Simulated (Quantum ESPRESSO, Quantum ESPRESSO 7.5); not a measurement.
# 1T-SnI2, 1 layer, stepped through biaxial strain

Wanted: a table for 1T-SnI2, 1 layer against biaxial strain, and what can be fitted to it.

Main program and level: Quantum ESPRESSO 7.5; plane-wave DFT, PBE, GBRV ultrasoft pseudopotentials.

## Step 1: The starting structure

The cell holds 3 atoms: 2 I and 1 Sn. Cell: a = 4.590 Å, b = 4.590 Å, c = 16.789 Å, α = 90.0°, β = 90.0°, γ = 120.0°. It derives from SnI2. Vacuum lies along c.

Set-up: Cell and atoms are first relaxed; each strained cell is then held and the atoms relax in it. A periodic run with 15 Å of vacuum in the starting cell gives the vacuum levels, and bands follow along a path.

Members -2, -1, 0, 1 and 2 took the same steps and show in the table alone.

This sheet is a model structure: its symmetry is held, and its stability is not tested here.

## Step 2: Variable-cell relaxation of the reference

What the set-up leaves free in this member is relaxed.

ref.relax.in reads:

```
&control
  prefix = 'ref.relax'
  outdir = './out'
  pseudo_dir = './pseudo'
  nstep = 80
  forc_conv_thr = 0.0004
  calculation = 'vc-relax'
  etot_conv_thr = 1e-06
/
&system
  ibrav = 0
  nat = 3
  ntyp = 2
  ecutwfc = 50
  ecutrho = 250
  occupations = 'smearing'
  smearing = 'fd'
  degauss = 0.004
/
&electrons
  conv_thr = 1e-09
  mixing_beta = 0.4
  electron_maxstep = 120
  mixing_mode = 'plain'
/
&ions
/
&cell
  cell_dofree = '2Dxy'
  press_conv_thr = 0.3
/
ATOMIC_SPECIES
  I   126.9045  i_pbe_v1.uspp.F.UPF
  Sn  118.7100  sn_pbe_v1.4.uspp.F.UPF
CELL_PARAMETERS angstrom
  4.59000000000000 0.00000000000000 0.00000000000000
  -2.29500000000000 3.97505660337057 0.00000000000000
  0.00000000000000 0.00000000000000 16.78885438199983
ATOMIC_POSITIONS crystal
  I   0.666666666700 0.333333333300 0.446724941997
  Sn  0.000000000000 0.000000000000 0.500000000000
  I   0.333333333300 0.666666666700 0.553275058003
K_POINTS automatic
  6 6 1 0 0 0
```

Run with:

```
$ OMP_NUM_THREADS=1 mpirun -n 4 pw.x -nk 2 -in ref.relax.in > ref.relax.out
```

Log:

```text
Program PWSCF v.7.5 starts
[citation notice left out]

     Parallel version (MPI & OpenMP), running on       4 processor cores
     Number of MPI processes:                 4
     Threads/MPI process:                     1

     MPI processes distributed on     1 nodes
[...]
Current dimensions of program PWSCF are:
     Max number of different atomic species (ntypx) = 10
     Max number of k-points (npk) =  40000
     Max angular momentum in pseudopotentials (lmaxx) =  4
     Message from routine setup:
     using ibrav=0 with symmetry is DISCOURAGED, use correct ibrav instead

     K-points division:     npool     =       2
     R & G space division:  proc/nbgrp/npool/nimage =       2
     Subspace diagonalization in iterative solution of the eigenvalue problem:
     a serial algorithm will be used

     Parallelization info
     --------------------
     sticks:   dense  smooth     PW     G-vecs:    dense   smooth      PW
     Min         642     519    150                68938    49443    7548
     Max         643     520    151                68957    49454    7553
     Sum        1285    1039    301               137895    98897   15101

     Using Slab Decomposition

     bravais-lattice index     =            0
     lattice parameter (alat)  =       8.6738  a.u.
     unit-cell volume          =    2067.1580 (a.u.)^3
     number of atoms/cell      =            3
     number of atomic types    =            2
     number of electrons       =        28.00
     number of Kohn-Sham states=           18
     kinetic-energy cutoff     =      50.0000  Ry
     charge density cutoff     =     250.0000  Ry
     scf convergence threshold =      1.0E-09
     mixing beta               =       0.4000
     number of iterations used =            8  plain     mixing
     energy convergence thresh.=      1.0E-06
     force convergence thresh. =      4.0E-04
     press convergence thresh. =      3.0E-01
     Exchange-correlation=  SLA  PW   PBX  PBC
                           (   1   4   3   4   0   0   0)
     nstep                     =           80

     celldm(1)=   8.673843  celldm(2)=   0.000000  celldm(3)=   0.000000
     celldm(4)=   0.000000  celldm(5)=   0.000000  celldm(6)=   0.000000

     crystal axes: (cart. coord. in units of alat)
               a(1) = (   1.000000   0.000000   0.000000 )
               a(2) = (  -0.500000   0.866025   0.000000 )
               a(3) = (   0.000000   0.000000   3.657702 )

     reciprocal axes: (cart. coord. in units 2 pi/alat)
               b(1) = (  1.000000  0.577350 -0.000000 )
               b(2) = (  0.000000  1.154701  0.000000 )
               b(3) = (  0.000000 -0.000000  0.273396 )

     PseudoPot. # 1 for I  read from file:
     ./pseudo/i_pbe_v1.uspp.F.UPF
     Pseudo is Ultrasoft + core correction, Zval =  7.0
     Generated by new atomic code, or converted to UPF format
     Using radial grid of  893 points,  6 beta functions with:
                l(1) =   0
                l(2) =   0
                l(3) =   1
                l(4) =   1
                l(5) =   2
                l(6) =   2
     Q(r) pseudized with  8 coefficients,  rinner =    1.500   1.500   1.500
                                                       1.500   1.500

     PseudoPot. # 2 for Sn read from file:
     ./pseudo/sn_pbe_v1.4.uspp.F.UPF
     Pseudo is Ultrasoft + core correction, Zval = 14.0
     Generated by new atomic code, or converted to UPF format
     Using radial grid of  891 points,  6 beta functions with:
                l(1) =   0
                l(2) =   0
                l(3) =   1
                l(4) =   1
                l(5) =   2
                l(6) =   2
     Q(r) pseudized with  8 coefficients,  rinner =    1.350   1.350   1.350
                                                       1.350   1.350

     atomic species   valence    mass     pseudopotential
     I                 7.00   126.90450     I ( 1.00)
     Sn               14.00   118.71000     Sn( 1.00)

     12 Sym. Ops., with inversion, found

   Cartesian axes

     site n.     atom                  positions (alat units)
         1        I      tau(   1) = (   0.5000000   0.2886751   1.6339869  )
         2        Sn     tau(   2) = (   0.0000000   0.0000000   1.8288512  )
         3        I      tau(   3) = (  -0.0000000   0.5773503   2.0237156  )

     number of k points=     7  Fermi-Dirac smearing, width (Ry)=  0.0040
                       cart. coord. in units 2pi/alat
        k(    1) = (   0.0000000   0.0000000   0.0000000), wk =   0.0555556
        k(    2) = (   0.0000000   0.1924501   0.0000000), wk =   0.3333333
        k(    3) = (   0.0000000   0.3849002   0.0000000), wk =   0.3333333
        k(    4) = (   0.0000000  -0.5773503   0.0000000), wk =   0.1666667
        k(    5) = (   0.1666667   0.2886751   0.0000000), wk =   0.3333333
        k(    6) = (   0.1666667   0.4811252   0.0000000), wk =   0.6666667
        k(    7) = (   0.3333333   0.5773503   0.0000000), wk =   0.1111111

     Dense  grid:   137895 G-vectors     FFT dimensions: (  45,  45, 160)

     Smooth grid:    98897 G-vectors     FFT dimensions: (  40,  40, 144)

     Estimated max dynamical RAM per process >     166.40 MB

     Estimated total dynamical RAM >     631.92 MB

     Check: negative core charge=   -0.000002

     Initial potential from superposition of free atoms

     starting charge      26.9997, renormalised to      28.0000

     negative rho (up, down):  2.751E-04 0.000E+00
     Starting wfcs are   17 randomized atomic wfcs +    1 random wfcs

     total cpu time spent up to now is        1.1 secs

     per-process dynamical memory:    57.6 Mb

     Self-consistent Calculation

     iteration #  1     ecut=    50.00 Ry     beta= 0.40
     Davidson diagonalization with overlap
     ethr =  1.00E-02,  avg # of iterations =  7.4

     Threshold (ethr) on eigenvalues was too large:
     Diagonalizing with lowered threshold

     Davidson diagonalization with overlap
     ethr =  9.28E-04,  avg # of iterations =  2.0

     negative rho (up, down):  2.665E-04 0.000E+00

     total cpu time spent up to now is        3.5 secs

     total energy              =    -290.33732578 Ry
     estimated scf accuracy    <       0.30211053 Ry

     iteration #  2     ecut=    50.00 Ry     beta= 0.40
[...]
negative rho (up, down):  2.772E-04 0.000E+00

[...]
total energy              =    -290.38679337 Ry
     estimated scf accuracy    <       0.01508747 Ry

     iteration #  3     ecut=    50.00 Ry     beta= 0.40
[...]
per-process dynamical memory:    65.1 Mb

     Self-consistent Calculation

     iteration #  1     ecut=    50.00 Ry     beta= 0.40
     Davidson diagonalization with overlap
     c_bands:  1 eigenvalues not converged
     ethr =  1.00E-06,  avg # of iterations = 11.0

     negative rho (up, down):  3.851E-04 0.000E+00

     total cpu time spent up to now is       36.9 secs

     total energy              =    -290.54395744 Ry
     estimated scf accuracy    <       0.00067365 Ry

[...]
iteration #  9     ecut=    50.00 Ry     beta= 0.40
[...]
negative rho (up, down):  3.639E-04 0.000E+00

[...]
End of self-consistent calculation

[...]
the Fermi energy is    -0.7906 ev

!    total energy              =    -290.54408124 Ry
     estimated scf accuracy    <          6.8E-10 Ry
     smearing contrib. (-TS)   =      -0.00000008 Ry
     internal energy E=F+TS    =    -290.54408115 Ry

     The total energy is F=E-TS. E is the sum of the following terms:
     one-electron contribution =    -549.54415412 Ry
     hartree contribution      =     282.38917443 Ry
     xc contribution           =    -140.05342059 Ry
     ewald contribution        =     116.66431911 Ry

     convergence has been achieved in   9 iterations

     negative rho (up, down):  3.639E-04 0.000E+00

     Forces acting on atoms (cartesian axes, Ry/au):

     atom    1 type  1   force =     0.00000000   -0.00000000   -0.09525326
     atom    2 type  2   force =    -0.00000000    0.00000000    0.00000000
     atom    3 type  1   force =    -0.00000000    0.00000000    0.09525326

     Total force =     0.134708     Total SCF correction =     0.000032

     Computing stress (Cartesian axis) and pressure

     negative rho (up, down):  3.639E-04 0.000E+00
          total   stress  (Ry/bohr**3)                   (kbar)     P=       37.48
   0.00030064  -0.00000000   0.00000000           44.23       -0.00        0.00
  -0.00000000   0.00030064   0.00000000           -0.00       44.23        0.00
  -0.00000000  -0.00000000   0.00016305           -0.00       -0.00       23.98

     Energy error            =      6.7E-02 Ry
     Gradient error          =      9.5E-02 Ry/Bohr
     Cell gradient error     =      4.4E+01 kbar

     number of scf cycles    =   3
     number of bfgs steps    =   2

     enthalpy           old  =    -290.4772721291 Ry
     enthalpy           new  =    -290.5440812383 Ry

     CASE: enthalpy          _new < enthalpy          _old

     new trust radius        =       0.2707889866 bohr
     new conv_thr            =       0.0000000010 Ry

     new unit-cell volume =   2306.37182 a.u.^3 (   341.76904 Ang^3 )
     density =      1.80994 g/cm^3

CELL_PARAMETERS (angstrom)
   4.848311488   0.000000000   0.000000000
  -2.424155744   4.198760914   0.000000000
   0.000000000   0.000000000  16.788854382

ATOMIC_POSITIONS (crystal)
I                0.6666666667        0.3333333333        0.4273268778
Sn              -0.0000000000        0.0000000000        0.5000000000
I                0.3333333333        0.6666666667        0.5726731222

[...]
NEW-OLD atomic charge density approx. for the potential
     New effective cutoffs (rho, wfc):  249.17   49.79

     Check: negative core charge=   -0.000001

     negative rho (up, down):  3.946E-04 0.000E+00

     total cpu time spent up to now is       50.5 secs

     per-process dynamical memory:    65.1 Mb

[...]
!    total energy              =    -290.60582070 Ry
[...]
Total force =     0.081123     Total SCF correction =     0.000056
[...]
number of bfgs steps    =   3
[...]
new trust radius        =       0.3411460435 bohr
[...]
!    total energy              =    -290.63984627 Ry
[...]
Total force =     0.032112     Total SCF correction =     0.000041
[...]
number of bfgs steps    =   4
[...]
new trust radius        =       0.1522222113 bohr
[...]
!    total energy              =    -290.64431653 Ry
[...]
Total force =     0.015572     Total SCF correction =     0.000029
[...]
number of bfgs steps    =   5
[...]
new trust radius        =       0.0654077174 bohr
[...]
!    total energy              =    -290.64505528 Ry
[...]
Total force =     0.009735     Total SCF correction =     0.000017
[...]
number of bfgs steps    =   6
[...]
new trust radius        =       0.0503136101 bohr
[...]
!    total energy              =    -290.64566059 Ry
[...]
Total force =     0.006281     Total SCF correction =     0.000005
[...]
number of bfgs steps    =   7
[...]
new trust radius        =       0.0553449711 bohr
[...]
!    total energy              =    -290.64655714 Ry
[...]
Total force =     0.003274     Total SCF correction =     0.000003
[...]
number of bfgs steps    =   8
[...]
new trust radius        =       0.0830174566 bohr
[...]
!    total energy              =    -290.64818074 Ry
[...]
Total force =     0.000519     Total SCF correction =     0.000001
[...]
number of bfgs steps    =   9
[...]
new trust radius        =       0.1245261849 bohr
[...]
!    total energy              =    -290.65089832 Ry
[...]
Total force =     0.005170     Total SCF correction =     0.000000
[...]
number of bfgs steps    =  10
[...]
new trust radius        =       0.1867892774 bohr
[...]
!    total energy              =    -290.65472320 Ry
[...]
Total force =     0.010924     Total SCF correction =     0.000012
[...]
number of bfgs steps    =  11
[...]
new trust radius        =       0.2801839161 bohr
[...]
!    total energy              =    -290.65898009 Ry
[...]
Total force =     0.016358     Total SCF correction =     0.000009
[...]
number of bfgs steps    =  12
[...]
new trust radius        =       0.3591722073 bohr
[...]
!    total energy              =    -290.66225445 Ry
[...]
Total force =     0.016598     Total SCF correction =     0.000013
[...]
number of bfgs steps    =  13
[...]
new trust radius        =       0.0724343299 bohr
[...]
!    total energy              =    -290.66384274 Ry
[...]
Total force =     0.008286     Total SCF correction =     0.000012
[...]
number of bfgs steps    =  14
[...]
new trust radius        =       0.0968890106 bohr
[...]
Self-consistent Calculation

     iteration #  1     ecut=    50.00 Ry     beta= 0.40
     Davidson diagonalization with overlap
     ethr =  1.00E-06,  avg # of iterations =  7.0

     negative rho (up, down):  1.801E-04 0.000E+00

     total cpu time spent up to now is      231.4 secs

     total energy              =    -290.66425217 Ry
     estimated scf accuracy    <       0.00032458 Ry

     iteration #  2     ecut=    50.00 Ry     beta= 0.40
[...]
negative rho (up, down):  1.742E-04 0.000E+00

[...]
total energy              =    -290.66
[key lines of the parts left out:]
the Fermi energy is    -0.7643 ev
convergence has been achieved in  11 iterations
```

It took 4.9 min on 4 MPI ranks of Arm Neoverse V1, shared host; peak memory 0.77 GiB.

Relaxation path:

```
step  energy less that of the first step (eV)  largest force (eV/Å)  volume (Å³)
   1                                   0.0000                4.2196       306.32
   2                                  -1.1793                3.2845       316.61
   3                                  -2.0883                2.4491       327.08
   4                                  -2.9283                1.4748       341.77
   5                                  -3.3913                0.5838       359.01
   6                                  -3.4521                0.2831       365.57
   7                                  -3.4621                0.1770       367.27
   8                                  -3.4704                0.1142       367.16
   9                                  -3.4826                0.0595       365.66
  10                                  -3.5047                0.0094       361.82
  11                                  -3.5416                0.0940       354.00
  12                                  -3.5937                0.1986       340.60
  13                                  -3.6516                0.2974       320.99
  14                                  -3.6961                0.3018       296.69
  15                                  -3.7177                0.1506       294.35
  16                                  -3.7245                0.0112       295.37
  17                                  -3.7245                0.0003       295.32
  18                                  -3.7245                0.0001       295.36
  19                                  -3.7110                0.0006       295.36
```

```
cell as run  before  after  change
      a (Å)   4.590  4.507  -1.8 %
      b (Å)   4.590  4.507  -1.8 %
```

The atoms that moved most (Å, along periodic axes as changes of fractional coordinates times the final cell, across vacuum about the mean position):

```
atom     dx     dy      dz  length
  I3  0.000  0.000   0.988   0.988
  I1  0.000  0.000  -0.988   0.988
```

The relaxed structure:

```
CELL_PARAMETERS angstrom
4.50715 0.00000 0.00000
-2.25357 3.90330 0.00000
0.00000 0.00000 16.78885
ATOMIC_POSITIONS crystal
I 0.66667 0.33333 0.38790
Sn 0.00000 0.00000 0.50000
I 0.33333 0.66667 0.61210
```

 The last row is no step: it is a fresh SCF in the final cell with a new plane-wave basis, +14 meV from the row before, a sign that the cell is biased by the basis (Pulay stress).

This step gave:

- free energy: -3954.6763 eV
- Fermi energy: -0.7888 eV

(Continued in part 2 of 7.)

[Logs are printed without paths, hosts, clocks, repeated set-up lines and the standing remarks that a program may print on its own settings, such as how far it seeks lower states.]

[Hosts, paths, dates, database ids (printed as entryN), source tags and the programs' standing remarks are cut or masked in the printed files.]

[Maps of the electrostatic potential energy from the unnamed code leave out the sawtooth potential of an applied field or a dipole correction, so their vacuum need not be flat; planar profiles and work functions include it.]
